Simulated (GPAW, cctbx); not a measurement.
# What do these deviations say about the bonding?

CdGeAs2, I-42d (no. 122), a = 6.0609 Å, b = 6.0609 Å, c = 11.4368 Å, α = 90.00°, β = 90.00°, γ = 90.00°.

| atom | mult. | x | y | z |
| --- | --- | --- | --- | --- |
| Cd1 | 4 | 0 | 1/2 | 1/4 |
| As1 | 8 | 0.7239 | 1/4 | 1/8 |
| Ge1 | 4 | 1/2 | 0 | 1/4 |

The structure was built from the chalcopyrite structure type, with a starting volume within about 10 % of a database entry's, and then relaxed; it need not be the stable form.

Absolute values of the static structure factors of the conventional cell from DFT (PBE, GPAW) against free spherical atoms, in electrons:

| hkl | d (Å) | free atoms | crystal |
| --- | --- | --- | --- |
| 101 | 5.355 | 23.40 | 23.10 |
| 112 | 3.429 | 358.76 | 359.48 |
| 103 | 3.227 | 58.84 | 58.86 |
| 200 | 3.030 | 56.22 | 55.31 |
| 004 | 2.859 | 49.66 | 49.03 |
| 202 | 2.678 | 5.72 | 5.64 |
| 211 | 2.638 | 65.53 | 65.36 |
| 213 | 2.209 | 37.94 | 37.60 |
| 220 | 2.143 | 434.06 | 433.42 |
| 105 | 2.140 | 51.85 | 51.58 |

**Question.** Which way does charge move, and which reflections show it best?

Project each element's phase sum on the total phase. |F| rises if density moves to atoms that scatter in phase and falls if it moves to atoms that scatter against it; the rule is for low angles, since changes of shape take over beyond. Where all elements are in phase the terms compete, and the compactness of the donor's and the acceptor's density matters too.

| hkl | Cd in phase | As in phase | Ge in phase | change (e) | (%) |
| --- | --- | --- | --- | --- | --- |
| 101 | +2.8 | -0.7 | -2.8 | -0.30 | -1.3 |
| 112 | +3.1 | +4.9 | +3.1 | +0.72 | +0.2 |
| 103 | +2.8 | +0.7 | -2.8 | +0.02 | 0.0 |
| 200 | +4.0 | -7.8 | +4.0 | -0.91 | -1.6 |
| 004 | +4.0 | -8.0 | +4.0 | -0.62 | -1.3 |
| 202 | 0.0 | +0.2 | 0.0 | -0.08 | -1.4 |
| 211 | +2.4 | +1.2 | -2.4 | -0.17 | -0.3 |
| 213 | +1.5 | +0.8 | -1.5 | -0.34 | -0.9 |

Low-angle reflections that set elements apart and change by more than 0.05 e: 101, 200, 004, 202, 211 and 213 (103 hardly moves and tells little). The signs fit a gain of density on As and a loss on Cd and Ge, apart from 202. The best witness is 200, -1.6 %, where As enters with -7.8. The real-space density agrees: Voronoi charges Cd +0.25, As -0.17, Ge +0.09 e. The shortest bond, As–Ge, has Δρ = +0.13 e/Å³ at its midpoint, a covalent bond charge.

Measured cost of the runs behind these results (CdGeAs2), on shared hosts:

| program | run | level | atoms | k-mesh | cutoff | hardware | wall time |
| --- | --- | --- | --- | --- | --- | --- | --- |
| GPAW | relaxation | PBE | 8 | 3×3×3 | 570 eV | 4 MPI ranks of Arm Neoverse N1 | 4.4 min |
| GPAW | SCF and density | PBE | 8 | 4×4×4 | 450 eV | 4 MPI ranks of Arm Neoverse N1 | 45 s |
| cctbx | structure factors | – | – | – | – | 1 thread of Arm Neoverse N1 | 0.5 s |

Each time is that of one step. Some steps read the files of earlier runs, which need not all be listed here.
